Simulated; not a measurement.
**InAs wire along [111], 38 atoms a period, H-terminated: bands along the axis**

Aim: is the InAs wire along [111], 38 atoms a period, H-terminated a metal or a semiconductor?

Program: an electronic-structure code. Level of theory: DFT PBE, plane waves, PAW; relaxation of a wire's period; PAW set soft_1, in the first sound run; inputs show where later runs differ. Results are calculated unless marked as measured.

This is a report of a sequence of runs, with most program output left out.

## Step 1: Starting point

The cell holds 68 atoms: 19 In, 19 As and 30 H. Its edges and angles: a = 18.461 Å, b = 20.048 Å, c = 10.721 Å, α = 90.0°, β = 90.0°, γ = 90.0°. Vacuum lies along a and b. The structure's axis is c.

## Step 2: Relaxing the period

Band widths follow the bond lengths, so the wire is relaxed first. The atoms and the third cell vector are free; the box across stays fixed as vacuum. A Fermi-Dirac smearing is set since the result may be a metal. The pressure printed is a third of the stress's trace over the whole box, vacuum included; only the stress along the axis is relaxed.

File input.yaml:

```yaml
crystal:
  lattice:
    - [18.461, 0.0, 0.0]
    - [0.0, 20.048, 0.0]
    - [0.0, 0.0, 10.7213944989]
  atoms:
    - { symbol: In, position: [0.381445176, 0.316327242, 0.0] }
    - { symbol: In, position: [0.49999214, 0.50540273, 0.0] }
    - { symbol: In, position: [0.618539103, 0.316327242, 0.0] }
    - { symbol: In, position: [0.737086066, 0.50540273, 0.0] }
    - { symbol: As, position: [0.262898213, 0.50540273, 0.25] }
    - { symbol: As, position: [0.381445176, 0.316327242, 0.25] }
    - { symbol: As, position: [0.381445176, 0.694478218, 0.25] }
    - { symbol: As, position: [0.49999214, 0.50540273, 0.25] }
[... 56 atom lines left out ...]
    - { symbol: H, position: [0.805639758, 0.342906026, 0.964856915] }
    - { symbol: In, position: [0.262898213, 0.50540273, 0.0] }
    - { symbol: In, position: [0.381445176, 0.694478218, 0.0] }
    - { symbol: In, position: [0.618539103, 0.694478218, 0.0] }
kpoints:
  mp_grid: { grid: [1, 1, 8] }
scf:
  occupations: { method: fermi_dirac, width: 0.05 }
hamiltonian:
  xc: pbe
  pseudopotentials: { kind: paw, paw: { folder: soft_1 } }
relax:
  cell: { fix: [a, b, alpha, beta, gamma] }
  max_steps: 45
  f_tol: 0.03
```

On the command line:

```console
$ dft run input.yaml --threads 4 --pin off --max-ram 16384MiB --backend cpu --events-out ev --progress --plain --runs-dir out
```

Elapsed: 31 min, on 4 threads of Arm Neoverse V1, shared host; peak memory 11 GiB; 2 h of CPU time.

The steps of the relaxation:

```csv
step,energy less that of the first step (eV),largest force component (eV/Å),pressure (GPa),volume (Å³)
1,0.0000,0.9269,-0.32,3968.05
2,-1.7131,0.5463,-0.14,3967.84
3,-1.9460,0.1330,0.02,3961.88
4,-1.8815,0.2232,0.01,3981.97
5,-1.9753,0.0206,0.01,3974.03
6*,-1.9759,0.0206,0.01,3974.03
```

Relaxation steps marked * repeat the geometry before them on a plane-wave basis chosen anew for their cell, so energy and pressure can jump there. Relaxation step 4 was tried and not accepted.

Forces are held to the 2 operations that the run works with; a distortion that breaks them can't arise in this run.

```csv
cell as run,before,after,change
c (Å),10.721,10.738,+0.2 %
```

The atoms that moved most (Å, along periodic axes as changes of fractional coordinates times the final cell, across vacuum about the mean position):

```csv
atom,dx,dy,dz,length
H65,-0.196,0.113,-0.024,0.227
H63,0.196,0.113,-0.024,0.227
H64,0.000,-0.225,-0.024,0.227
H20,-0.189,0.112,-0.024,0.221
H15,0.189,0.112,-0.024,0.221
H16,0.191,0.108,-0.024,0.221
H19,-0.191,0.108,-0.024,0.221
H18,0.002,-0.219,-0.024,0.221
```

This step gave:

* cell length along the wire: 10.74 Å

The cell's length comes to 10.738 Å with spin left out.

## Step 3: The wire at its relaxed period

This step: DFT PBE, plane waves, PAW; bands of a perfect wire; PAW set soft_1.

At the relaxed period the bands are computed along the axis; those that cross an energy going forward count the channels that a perfect wire would open there.

File input.yaml:

```yaml
crystal:
  lattice:
    - [18.461, 0.0, 0.0]
    - [0.0, 20.048, 0.0]
    - [0.0, 0.0, 10.7375403088]
  atoms:
    - { symbol: In, position: [0.381230981, 0.311639193, 0.99474182] }
    - { symbol: In, position: [0.5, 0.505411635, 0.002855026] }
    - { symbol: In, position: [0.618769019, 0.311639193, 0.99474182] }
    - { symbol: In, position: [0.741606886, 0.507579062, 0.994735069] }
    - { symbol: As, position: [0.271753419, 0.509763799, 0.245757672] }
    - { symbol: As, position: [0.389959947, 0.321209946, 0.245764201] }
    - { symbol: As, position: [0.381783208, 0.685262061, 0.245758934] }
    - { symbol: As, position: [0.5, 0.505410156, 0.253537134] }
[... 56 atom lines left out ...]
    - { symbol: H, position: [0.795043677, 0.348528815, 0.962636244] }
    - { symbol: In, position: [0.258393114, 0.507579062, 0.994735069] }
    - { symbol: In, position: [0.377162201, 0.697026312, 0.994744101] }
    - { symbol: In, position: [0.622837799, 0.697026312, 0.994744101] }
kpoints:
  mp_grid: { grid: [1, 1, 8] }
  band_path: { path: ["Γ", Z], npoints: 90 }
scf:
  occupations: { method: fermi_dirac, width: 0.05 }
hamiltonian:
  xc: pbe
  pseudopotentials: { kind: paw, paw: { folder: soft_1 } }
output:
  dos: { e_range: [-5, 4] }
  write_potential: true
  write_density: true
  volumetric_format: npy
```

Run time: 2.3 h. Hardware: 4 threads; peak memory 12 GiB.

Numbers from this step:

```
band gap : 1.685 eV
```

The electronic bands at the labelled points (eV, zero at the Fermi level; v1 is the highest filled band, c1 the lowest empty one):

```csv
point,v4,v3,v2,v1,c1,c2,c3,c4
Γ,-1.33,-1.18,-1.18,-0.84,0.85,1.59,1.60,1.60
halfway,-1.37,-1.19,-1.18,-1.18,1.08,1.42,1.42,1.55
Z,-1.34,-1.33,-1.25,-1.25,1.25,1.35,1.35,1.53
```

The gap is 1.68 eV, with spin left out.

The path shows a direct gap of 1.68 eV (valence top at Γ, conduction bottom at Γ).

## Step 4: Another level of theory

This step: DFT r2SCAN, plane waves, PAW; bands of a perfect wire at the PBE geometry; PAW set soft_1.

The atoms stay at the PBE geometry and the functional changes. r2SCAN also reads the kinetic-energy density; it often gives larger moments and wider gaps than PBE, at a higher cost.

Changes to input.yaml since step 3:

```diff
@@ -75,3 +75,3 @@
 kpoints:
-  mp_grid: { grid: [1, 1, 8] }
+  mp_grid: { grid: [1, 1, 6] }
   band_path: { path: ["Γ", Z], npoints: 90 }
@@ -80,8 +80,3 @@
 hamiltonian:
-  xc: pbe
+  xc: r2scan
   pseudopotentials: { kind: paw, paw: { folder: soft_1 } }
-output:
-  dos: { e_range: [-5, 4] }
-  write_potential: true
-  write_density: true
-  volumetric_format: npy
```

Elapsed: 52 min, on 4 threads; peak memory 13 GiB.

The run was cut off at the time limit after its SCF cycle had converged; no result of it is taken.

## Step 5: Outcome

```yaml
cell_length_pbe: 10.74 Å
gap_pbe: 1.68 eV
```

In words: Under PBE the cell's length is 10.74 Å, and a gap of 1.68 eV makes it a semiconductor. Plain hydrogen on a compound's surface is a simple closure: it may leave surface states, and facets that end in unlike atoms put a field across the wire, both of which shrink the gap.

[Logs are printed without paths, hosts, clocks, repeated set-up lines and the standing remarks that a program may print on its own settings, such as how far it seeks lower states.]

[Hosts, paths, dates, database ids (printed as entryN), source tags and the programs' standing remarks are cut or masked in the printed files.]
